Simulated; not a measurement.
# CdS monolayer under biaxial strain in the plane of the sheet

Aim: how do the optical modes of CdS monolayer shift and split under this strain?

Method: DFT PBE, scalar-relativistic, plane waves, PAW; PAW set soft_1.

## 1. The structure

The cell holds 2 atoms: 1 Cd and 1 S. Its edges and angles: a = 4.240 Å, b = 4.240 Å, c = 23.800 Å, α = 90.0°, β = 90.0°, γ = 120.0°. Vacuum lies along c. The height across the vacuum is the one that the program set for its solve, not the one typed.

## 2. Relaxation

Harmonic phonons are second derivatives at a point where the forces vanish, and they are wanted at zero stress, so atoms and cell are relaxed first. The program lengthens the typed cell of 20.0 Å along the normal to 23.8 Å, as its cut-off of the electrostatics needs, and moves no atom.

input.yaml

```yaml
crystal:
  lattice:
    - [4.24, 0.0, 0.0]
    - [-2.12, 3.67195, 0.0]
    - [0.0, 0.0, 20.0]
  atoms:
    - { symbol: Cd, position: [0.333333, 0.666667, 0.5] }
    - { symbol: S, position: [0.666667, 0.333333, 0.5] }
  periodic: [true, true, false]
kpoints:
  mp_grid: { grid: [9, 9, 1] }
hamiltonian:
  xc: pbe
  pseudopotentials: { kind: paw, paw: { folder: soft_1 } }
scf:
  occupations: { method: gaussian, width: 0.02 }
output:
  forces: true
  stress: true
  eigenvalues: true
  write_density: true
  write_potential: true
  elf: true
  volumetric_format: npy
relax:
  adjacent_minimum: "off"
  f_tol: 0.005
  max_steps: 80
  cell: { stress_2d_tol: 0.02 }
```

The run is started by

```
$ dft run input.yaml --threads 4 --pin off --max-ram 16384MiB --backend cpu --events-out ev --progress --plain --runs-dir out
```

Numbers of over 12 decimals in the logs are rounded to 6 here.

The program printed:

```text
Warning: crystal.periodic: the lattice vector that does not repeat stood 0.000° off the slab's normal, 20.000 Å along it as the deck builds it. The run solves the slab on a vector along the normal, 23.800 Å long, with every atom where it was (on the deck's vector they left 20.00 Å outside them, and the widest stretch free of ions among them is 0.00 Å). A fractional position that the run reports is one of the run's ce [...]
Warning: the atoms were moved onto the symmetric positions of the space group found under crystal.symmetry.tolerance 1.0e-5 (fractional; no operation is sought that the atoms, as they stand in a round, miss by more than twice it, and no atom is moved by as much as it), and the run uses the moved positions. Before a round's move an operation carried an atom to 4.24e-6 Å from where it should land, the largest such dist [...]
crystal.periodic: the lattice vector that does not repeat stood 0.000° off the slab's normal, 20.000 Å along it as the deck builds it. The run solves the slab on a vector along the normal, 23.800 Å long, with every atom where it was (on the deck's vector they left 20.00 Å outside them, and the widest stretch free of ions among them is 0.00 Å). A fractional position that the run reports is one of the run's cell, which [...]
Engine: dft, aarch64-unknown-linux-gnu
Pseudopotentials: kind: paw
Pseudopotential: Cd, paw, valence charge 20, recommended cutoff 420 eV (normal), soft_1/Cd.paw
Pseudopotential: S, paw, valence charge 6, recommended cutoff 420 eV (normal), soft_1/S.paw
Functional definition: PBE
  parameter kappa = 0.804
  parameter beta = 0.066725
  exchange = pbe_x(kappa = kappa, mu = beta*pi^2/3)
  correlation = pbe_c(beta = beta)
Crystal: 2 atoms, lattice volume = 370.544 Å³
Basis set: ecut = 420 eV, 7225 PW (Γ), exchange–correlation on 60×60×320 points (8 copies of the dense FFT grid, shifted against one another)
Bands: 17, of which v1, the nominal top of the filled ones, is band 13 counted from 1 (12 counted from 0)
Symmetry: 12 space group operations
Space group: P-6m2 (ITA 187), of the structure as read, at distance tolerance 7.2e-5 Å
k-points: 12 of 81 (time reversal used)
Non-local potential: Cd, projectors of the file, l = 0: 3, l = 1: 2, l = 2: 2, l = 3: 1
Non-local potential: S, projectors of the file, l = 0: 2, l = 1: 2, l = 2: 1
PAW form: soft (Blöchl's): semilocal exchange-correlation on the pseudo side does not see the compensation charge
PAW one-centre angular grid: Cd, 590 points (default); XC on 64 Gauss nodes
PAW one-centre angular grid: S, 110 points (default); XC on 64 Gauss nodes
Initial density: superposition of atomic densities (neutral atoms: chi_scale 0, normalization atom)
Initial wavefunctions: pseudopotential atomic-orbital guess
Functional: x = pbe(κ = 0.804, μ = 0.219515), c = pbe(β = 0.066725)
SCF iter   1: F=—  HF=-9158.190015 eV  |F-HF|=—  |Δ(HF+E_count)|=         —  Δρ=1.70e-2  dr2=2.47e0  ethr=3.10e-3  ⟨swp⟩=13.4  Hψ=1757  notcnv=0
preconditioner: auto → Resta (q_TF=auto, 1.752 Å⁻¹)  ε∞=1.5  [insulator: Δε(μ)=2.376 eV  Ē_g=11.166 eV  σ=0.020 eV  W_gap=1.00  n_scr=30 (ndim 8)  ℏωp=8.2 eV  f_vac=0.806  D(μ)=0.00/eV (n_scr^D=0)  ε∞_Penn≈1.5  vacuum switching on, ρ_ref=9.0e-3 e/Å³]
SCF iter   2: F=—  HF=-9157.437038 eV  |F-HF|=—  |Δ(HF+E_count)|=   7.53e-1  Δρ=7.33e-3  dr2=1.38e-1  ethr=3.10e-3  ⟨swp⟩=4.0  Hψ=550  notcnv=0
SCF iter   3: F=—  HF=-9157.406522 eV  |F-HF|=—  |Δ(HF+E_count)|=   3.05e-2  Δρ=2.91e-3  dr2=2.89e-2  ethr=5.30e-4  ⟨swp⟩=3.7  Hψ=589  notcnv=0
SCF iter   4: F=—  HF=-9157.404840 eV  |F-HF|=—  |Δ(HF+E_count)|=   1.68e-3  Δρ=1.39e-3  dr2=5.30e-3  ethr=1.11e-4  ⟨swp⟩=3.1  Hψ=376  notcnv=0
SCF iter   5: F=—  HF=-9157.403543 eV  |F-HF|=—  |Δ(HF+E_count)|=   1.30e-3  Δρ=2.12e-4  dr2=1.25e-4  ethr=2.04e-5  ⟨swp⟩=3.4  Hψ=573  notcnv=0
SCF iter   6: F=—  HF=-9157.403602 eV  |F-HF|=—  |Δ(HF+E_count)|=   5.97e-5  Δρ=3.07e-5  dr2=3.16e-6  ethr=4.79e-7  ⟨swp⟩=2.8  Hψ=408  notcnv=0
SCF iter   7: F=—  HF=-9157.403480 eV  |F-HF|=—  |Δ(HF+E_count)|=   1.23e-4  Δρ=3.65e-6  dr2=4.89e-8  ethr=3.85e-10  ⟨swp⟩=18.2  Hψ=2518  notcnv=0
SCF iter   8: F=-9157.403480 eV  HF=-9157.403480 eV  |F-HF|=6.91e-11  |Δ(HF+E_count)|=   3.20e-8  Δρ=8.74e-7  dr2=1.76e-9  ethr=1.88e-10  ⟨swp⟩=9.8  Hψ=1612  notcnv=0
SCF 1 converged in 8 iterations: F = -9157.403480 eV  dr2 = 1.76e-9
  greatest PAW one-centre occupation: 1.000 electrons in one spin orbital (limit 2), on the Cd atom at site 0 (counted from 0), in its partial waves of l = 0
relax step   1: F+E_penalty+E_count = -9157.40347981 eV  Δ(F+E_penalty+E_count) = +0.000e0 eV  max|allowed force component| = 1.110e-16 eV/Å  Δτ_max = 0.0000 Å  P = +0.179 N/m  Ω = 370.544 Å³  fix = [c, alpha, beta]  reactions: c +0.000 N/m  (8 SCF iters, dr2 threshold 1.00e-7 eV, accepted)
Crystal: 2 atoms, lattice volume = 371.632 Å³
Basis set: ecut = 420 eV, 7249 PW (Γ), exchange–correlation on 60×60×320 points (8 copies of the dense FFT grid, shifted against one another)
Initial density: handed on by an earlier stage of this run
Initial wavefunctions: those handed on with the density
iter 1 solved again at ethr=8.46e-8 eV; its pass at ethr=3.10e-3 eV (dr2=2.20e-5 eV) is discarded
SCF iter   1: F=—  HF=-9157.403819 eV  |F-HF|=—  |Δ(HF+E_count)|=         —  Δρ=6.33e-5  dr2=2.53e-5  ethr=8.46e-8  ⟨swp⟩=4.1  Hψ=1548  notcnv=0
preconditioner: auto → Resta (q_TF=auto, 1.751 Å⁻¹)  ε∞=1.5  [insulator: Δε(μ)=1.636 eV  Ē_g=11.375 eV  σ=0.020 eV  W_gap=1.00  n_scr=30 (ndim 8)  ℏωp=8.2 eV  f_vac=0.815  D(μ)=0.00/eV (n_scr^D=0)  ε∞_Penn≈1.5  vacuum switching on, ρ_ref=9.4e-3 e/Å³]
SCF iter   2: F=—  HF=-9157.403808 eV  |F-HF|=—  |Δ(HF+E_count)|=   1.13e-5  Δρ=2.09e-5  dr2=1.57e-6  ethr=8.46e-8  ⟨swp⟩=2.1  Hψ=313  notcnv=0
SCF iter   3: F=—  HF=-9157.403807 eV  |F-HF|=—  |Δ(HF+E_count)|=   4.34e-7  Δρ=1.01e-5  dr2=3.52e-7  ethr=6.04e-9  ⟨swp⟩=2.9  Hψ=382  notcnv=0
SCF iter   4: F=—  HF=-9157.403807 eV  |F-HF|=—  |Δ(HF+E_count)|=   4.20e-9  Δρ=4.27e-6  dr2=8.70e-8  ethr=3.07e-10  ⟨swp⟩=16.2  Hψ=1994  notcnv=0
SCF iter   5: F=-9157.403807 eV  HF=-9157.403807 eV  |F-HF|=1.21e-9  |Δ(HF+E_count)|=   1.87e-8  Δρ=9.88e-7  dr2=4.65e-9  ethr=3.07e-10  ⟨swp⟩=11.6  Hψ=1480  notcnv=0
SCF 2 converged in 5 iterations: F = -9157.403807 eV  dr2 = 4.65e-9
relax step   2: F+E_penalty+E_count = -9157.40380748 eV  Δ(F+E_penalty+E_count) = -3.277e-4 eV  max|allowed force component| = 2.591e-16 eV/Å  Δτ_max = 0.0000 Å  P = +0.069 N/m  Ω = 371.632 Å³  energy of the carried Pulay correction = -2.540e-5 eV  fix = [c, alpha, beta]  reactions: c +0.000 N/m  (5 SCF iters, dr2 threshold 7.99e-8 eV, accepted)
Crystal: 2 atoms, lattice volume = 372.320 Å³
iter 1 solved again at ethr=3.44e-8 eV; its pass at ethr=3.10e-3 eV (dr2=8.95e-6 eV) is discarded
SCF iter   1: F=—  HF=-9157.403862 eV  |F-HF|=—  |Δ(HF+E_count)|=         —  Δρ=4.01e-5  dr2=1.03e-5  ethr=3.44e-8  ⟨swp⟩=4.1  Hψ=1533  notcnv=0
preconditioner: auto → Resta (q_TF=auto, 1.751 Å⁻¹)  ε∞=1.5  [insulator: Δε(μ)=1.631 eV  Ē_g=11.368 eV  σ=0.020 eV  W_gap=1.00  n_scr=30 (ndim 8)  ℏωp=8.2 eV  f_vac=0.815  D(μ)=0.00/eV (n_scr^D=0)  ε∞_Penn≈1.5  vacuum switching on, ρ_ref=9.4e-3 e/Å³]
SCF iter   2: F=—  HF=-9157.403855 eV  |F-HF|=—  |Δ(HF+E_count)|=   7.17e-6  Δρ=1.36e-5  dr2=6.66e-7  ethr=3.44e-8  ⟨swp⟩=2.0  Hψ=312  notcnv=0
SCF iter   3: F=—  HF=-9157.403854 eV  |F-HF|=—  |Δ(HF+E_count)|=   1.64e-7  Δρ=6.59e-6  dr2=1.52e-7  ethr=2.56e-9  ⟨swp⟩=3.1  Hψ=396  notcnv=0
SCF iter   4: F=—  HF=-9157.403854 eV  |F-HF|=—  |Δ(HF+E_count)|=   6.51e-9  Δρ=2.77e-6  dr2=3.75e-8  ethr=5.85e-10  ⟨swp⟩=2.5  Hψ=313  notcnv=0
SCF iter   5: F=-9157.403854 eV  HF=-9157.403854 eV  |F-HF|=1.29e-9  |Δ(HF+E_count)|=   5.27e-9  Δρ=5.94e-7  dr2=1.79e-9  ethr=4.59e-11  ⟨swp⟩=15.1  Hψ=1783  notcnv=0
SCF 3 converged in 5 iterations: F = -9157.403854 eV  dr2 = 1.79e-9
relax step   3: F+E_penalty+E_count = -9157.40385449 eV  Δ(F+E_penalty+E_count) = -4.701e-5 eV  max|allowed force component| = 1.110e-16 eV/Å  Δτ_max = 0.0000 Å  P = +0.001 N/m  Ω = 372.320 Å³  energy of the carried Pulay correction = -4.143e-5 eV  fix = [c, alpha, beta]  reactions: c +0.000 N/m  (5 SCF iters, dr2 threshold 1.19e-8 eV, accepted)
Initial wavefunctions: pseudopotential atomic-orbital guess (no wavefunctions were taken with the density)
iter 1 solved again at ethr=7.56e-7 eV; its pass at ethr=3.10e-3 eV (dr2=1.96e-4 eV) is discarded
SCF iter   1: F=—  HF=-9157.403713 eV  |F-HF|=—  |Δ(HF+E_count)|=         —  Δρ=1.75e-5  dr2=3.06e-8  ethr=7.56e-7  ⟨swp⟩=5.5  Hψ=2597  notcnv=0
eigensolver tolerance schedule: the retry pair's looser diagonalisation over-reported the residual by 6427.02 of it (diagonalisation noise at an unbounded share of the residual, at the tolerance the schedule requests for it); recorded, not acted on — ethr = c·dr2/N_el stays at c = 1.0e-1
preconditioner: auto → Resta (q_TF=auto, 1.751 Å⁻¹)  ε∞=1.5  [insulator: Δε(μ)=1.632 eV  Ē_g=11.353 eV  σ=0.020 eV  W_gap=1.00  n_scr=30 (ndim 8)  ℏωp=8.2 eV  f_vac=0.815  D(μ)=0.00/eV (n_scr^D=0)  ε∞_Penn≈1.5  vacuum switching on, ρ_ref=9.3e-3 e/Å³]
SCF iter   2: F=—  HF=-9157.403782 eV  |F-HF|=—  |Δ(HF+E_count)|=   6.90e-5  Δρ=8.74e-6  dr2=8.78e-9  ethr=1.18e-10  ⟨swp⟩=4.8  Hψ=661  notcnv=0
SCF iter   3: F=—  HF=-9157.403885 eV  |F-HF|=—  |Δ(HF+E_count)|=   1.03e-4  Δρ=1.62e-6  dr2=2.82e-9  ethr=3.38e-11  ⟨swp⟩=4.1  Hψ=495  notcnv=0
SCF iter   4: F=—  HF=-9157.403893 eV  |F-HF|=—  |Δ(HF+E_count)|=   7.48e-6  Δρ=4.42e-7  dr2=2.17e-10  ethr=1.08e-11  ⟨swp⟩=2.5  Hψ=293  notcnv=0
SCF iter   5: F=—  HF=-9157.403894 eV  |F-HF|=—  |Δ(HF+E_count)|=   1.28e-6  Δρ=1.46e-7  dr2=6.35e-11  ethr=1.00e-12  ⟨swp⟩=3.0  Hψ=409  notcnv=0
SCF iter   6: F=—  HF=-9157.403894 eV  |F-HF|=—  |Δ(HF+E_count)|=   1.04e-8  Δρ=3.69e-8  dr2=4.57e-12  ethr=1.00e-12  ⟨swp⟩=2.7  Hψ=356  notcnv=0
iter 7 met the thresholds in force, and the SCF goes on: an eigenvalue changes by 1.69 meV, over its tolerance of 1.00 meV (output.eigenvalues, Limitations)
SCF iter   7: F=-9157.403894 eV  HF=-9157.403894 eV  |F-HF|=1.62e-9  |Δ(HF+E_count)|=   3.08e-9  Δρ=9.47e-9  dr2=2.72e-13  ethr=1.00e-12  ⟨swp⟩=12.9  Hψ=1245  notcnv=0
SCF iter   8: F=-9157.403894 eV  HF=-9157.403894 eV  |F-HF|=2.66e-10  |Δ(HF+E_count)|=   1.34e-9  Δρ=9.63e-10  dr2=2.29e-15  ethr=1.00e-12  ⟨swp⟩=5.1  Hψ=933  notcnv=0
SCF 4 converged in 8 iterations: F = -9157.403894 eV  dr2 = 2.29e-15
relax step   4: F+E_penalty+E_count = -9157.40389411 eV  Δ(F+E_penalty+E_count) = -3.962e-5 eV  max|allowed force component| = 1.110e-16 eV/Å  Δτ_max = 0.0000 Å  P = +0.001 N/m  Ω = 372.320 Å³  fix = [c, alpha, beta]  reactions: c +0.000 N/m  stress off target by 8.26e-4 N/m on what of the cell is left free  SCF on the basis re-selected at this cell (its energy is not comparable with the rows above)  (8 SCF iters)
basis re-selected at this cell: Δ(F+E_penalty+E_count) = -3.962e-5 eV, ΔP = -0.000 N/m vs the last step (what re-selecting the basis moved, of the pressure what is left beyond the Pulay correction that the steps carried, after the strain that the cell walked since its last selection, with what the two solves' SCF thresholds leave and, on support functions, any second-order correction that the steps lacked; it is no m [...]
SCF converged after 8 iterations
an eigenvalue changed by more than its tolerance at an iteration that met the thresholds in force, so the SCF went on 1 time: the last check found none over its tolerance
Free energy (F): -9157.403894 eV
Harris-Foulkes:  -9157.403894 eV  (|F-HF|=2.66e-10)
Internal energy: -9157.403894 eV  (E = F + TS)
E sigma→0 (E₀):  -9157.403894 eV
Fermi energy:    -4.958651 eV
--- Per-component energies (eV) ---
  E_band       = -830.447866
  E_kinetic    = 545.093781
  E_local      = -24907.603596  (includes V_loc(G=0)·N_el)
  E_nonlocal   = 154.117462
  E_hartree    = 12111.022735
  E_xc         = -244.863366
  E_vxc        = -277.836979  (∫ρ·V_xc dr)
  E_paw        = -4707.409608  (= ΣΔE_a)
  E_vpaw       = -566.264349  (= ΣTr[D̂ρ^β])
  E_aug_tail   = 0.000342  (compensation charges beyond the density's cutoff)
  E_ewald      = 7892.238355
  E_smearing   = -0.000000  (= −TS)
  E_closure    = -0.000000  (closes the sum)
  Σ components = -9157.403894   (vs F -9157.403894, Δ=0.00e0)
--- Forces (eV/Å), atoms counted from 1 ---
  atom   1  Cd     0.00000000    -0.00000000     0.00000000
  atom   2  S      0.00000000     0.00000000     0.00000000
  max |Σ_I F_I| component: 7.40e-17 eV/Å
--- 2D stress c σ (N/m, compression-positive) ---
        0.000826       0.000000       0.000000
        0.000000       0.000826       0.000000
        0.000000       0.000000       0.000000
  P = ½ c Tr σ = 0.0008 N/m
--- Band table (eV; the first three rows and the last of 12) ---
  k-point 0: bands = [... 9 lower, -12.6910, -6.9604, -5.7749, -5.7749, -4.1426, -0.6294 (-0.6311°), -0.3987, 0.5293]
  k-point 1: bands = [... 9 lower, -12.6787, -6.8649, -6.5040, -5.9549, -3.4803, -0.6002 (-0.6011°), -0.2568, 0.6066]
  k-point 2: bands = [... 9 lower, -12.6444, -7.6470, -6.6079, -6.3720, -2.5938, -0.6200 (-0.6201°), 0.0567, 0.8422]
  k-point 11: bands = [... 9 lower, -12.3495, -9.1965, -8.1934, -5.8707, -1.0107, -0.4090, 1.5681, 2.0285]
  ° read free of the cell's end (the report's vacuum.weakly_bound_levels)
--- Relaxed structure (3 steps of the walk, 3 accepted, 1 SCFs on fresh bases) ---
  F+E_penalty+E_count = -9157.40389411 eV   max|allowed force component| = 1.110e-16 eV/Å   (the final SCF, on the basis selected at the relaxed cell)
  cell:  # Å, volume = 372.3197 Å³
    - [4.250150, 0.0, 0.0]
    - [-2.125075, 3.680738, 0.0]
    - [0.0, 0.0, 23.8]
  atoms:
    - { symbol: Cd, position: [0.333333, 0.666667, 0.420168] }
    - { symbol: S, position: [0.666667, 0.333333, 0.420168] }
```

Run time: 11 s. Hardware: 4 threads of Arm Neoverse V1, shared host; peak memory 0.61 GiB; 42 s of CPU time.

Step by step:

```csv
step,energy less that of the first step (eV),largest force component (eV/Å),volume (Å³)
1,0.0000,0.0000,370.54
2,-0.0003,0.0000,371.63
3,-0.0004,0.0000,372.32
4*,-0.0004,0.0000,372.32
```

Relaxation steps marked * repeat the geometry before them on a plane-wave basis chosen anew for their cell, so energy and pressure can jump there.

The run keeps the 12 symmetry operations that it works with, so distortions that break them were not tested.

```csv
cell as run,before,after,change
a (Å),4.240,4.250,+0.2 %
b (Å),4.240,4.250,+0.2 %
```

Final coordinates:

```cif
data_structure
_symmetry_space_group_name_H-M 'P 1'
_symmetry_Int_Tables_number 1
_cell_length_a 4.2501
_cell_length_b 4.2501
_cell_length_c 23.8000
_cell_angle_alpha 90.000
_cell_angle_beta 90.000
_cell_angle_gamma 120.000
_cell_volume 372.32
loop_
_atom_site_label
_atom_site_type_symbol
_atom_site_fract_x
_atom_site_fract_y
_atom_site_fract_z
_atom_site_occupancy
Cd1 Cd 0.33333 0.66667 0.42017 1
S2 S 0.66667 0.33333 0.42017 1
```

This step gave:

| Property | Result |
| --- | --- |
| gap on the k-mesh | 1.632 eV |
| area per atom | 7.822 Å² |

ELF in the ab plane at fractional z = 0.420, with atoms of Cd and S within 0.2 Å of it. It is the smooth field of the valence electrons, not physical close to the nuclei.

Ten even steps from '0' (0.01) to '9' (0.93), each cell a mean:
```
00011122111000
00122332211000
11234553211111
21247973212333
22369963235665
22468632478887
22344324787787
22232248842687
21222378400587
21113686102786
11114786336864
00025788888742
00024688876410
00013444443100
```
Columns run along a (4.3 Å), rows up along b (4.3 Å). Atoms in or near the plane, at fractional coordinates: Cd at (0.33, 0.67), S at (0.67, 0.33).

Electrostatic potential energy in the ab plane at fractional z = 0.420, with atoms of Cd and S within 0.2 Å of it. With pseudopotentials it is smooth inside the atoms' cores, unlike the true potential.

Values in eV, 14 rows by 14 columns, each cell a mean:
```
 -1  -1  -2  -4  -7 -12 -16 -15 -11  -6  -3  -2  -1  -1
 -1  -2  -4  -9 -18 -25 -27 -25 -17  -7  -4  -2  -1  -1
 -2  -4 -10 -22 -30 -34 -34 -29 -20  -8  -3  -2  -1  -1
 -3  -8 -21 -31 -37 -40 -36 -29 -18  -6  -3  -2  -2  -2
 -6 -14 -28 -36 -42 -41 -35 -25 -13  -5  -4  -4  -4  -4
 -9 -19 -30 -36 -38 -35 -29 -17  -8  -8 -12 -14 -11  -7
-10 -20 -29 -32 -32 -28 -19  -9 -12 -24 -34 -34 -20 -10
 -8 -15 -22 -24 -21 -14  -8 -14 -33 -45 -46 -46 -28 -11
 -6  -8 -12 -11  -9  -6  -9 -30 -44 -38 -40 -46 -24  -8
 -4  -4  -4  -4  -4  -6 -15 -42 -43 -36 -43 -37 -13  -5
 -2  -2  -2  -2  -3  -7 -19 -43 -46 -45 -38 -18  -6  -2
 -1  -1  -1  -1  -2  -7 -16 -33 -37 -30 -16  -6  -2  -1
 -1  -1  -1  -1  -2  -5  -9 -14 -14  -9  -5  -2  -1  -1
 -1  -1  -1  -2  -3  -5  -7  -8  -7  -5  -3  -2  -1  -1
```
Columns run along a (4.3 Å; values clipped at the 3rd and 97th percentile), rows up along b (4.3 Å). Atoms in or near the plane, at fractional coordinates: Cd at (0.33, 0.67), S at (0.67, 0.33).

Valence density in the ab plane at fractional z = 0.420, with atoms of Cd and S within 0.2 Å of it. It is the smooth field of the valence electrons, not physical close to the nuclei.

Values in e/Å³, 14 rows by 14 columns, each cell a mean:
```
 0  0  0  0  0  1  1  1  0  0  0  0  0  0
 0  0  0  0  1  2  3  2  1  0  0  0  0  0
 0  0  0  2  5  9  9  4  1  0  0  0  0  0
 0  0  1  6 15 19 13  4  1  0  0  0  0  0
 0  1  3 12 23 21 11  2  1  0  0  0  0  0
 0  1  5 12 17 11  4  1  0  0  1  1  1  0
 0  1  3  7  7  3  1  1  1  1  1  1  1  1
 0  1  1  2  1  1  0  1  1  1  1  1  1  1
 0  0  0  0  0  0  1  1  1  0  1  1  1  0
 0  0  0  0  0  0  1  1  1  0  1  1  1  0
 0  0  0  0  0  0  1  1  1  1  1  1  0  0
 0  0  0  0  0  0  1  1  1  1  1  0  0  0
 0  0  0  0  0  0  1  1  1  1  0  0  0  0
 0  0  0  0  0  0  0  1  0  0  0  0  0  0
```
Columns run along a (4.3 Å), rows up along b (4.3 Å). Atoms in or near the plane, at fractional coordinates: Cd at (0.33, 0.67), S at (0.67, 0.33).

(Part 1 of 2 ends here.)

[Logs are printed without paths, hosts, clocks, repeated set-up lines and the standing remarks that a program may print on its own settings, such as how far it seeks lower states.]

[Hosts, paths, dates, database ids (printed as entryN), source tags and the programs' standing remarks are cut or masked in the printed files.]
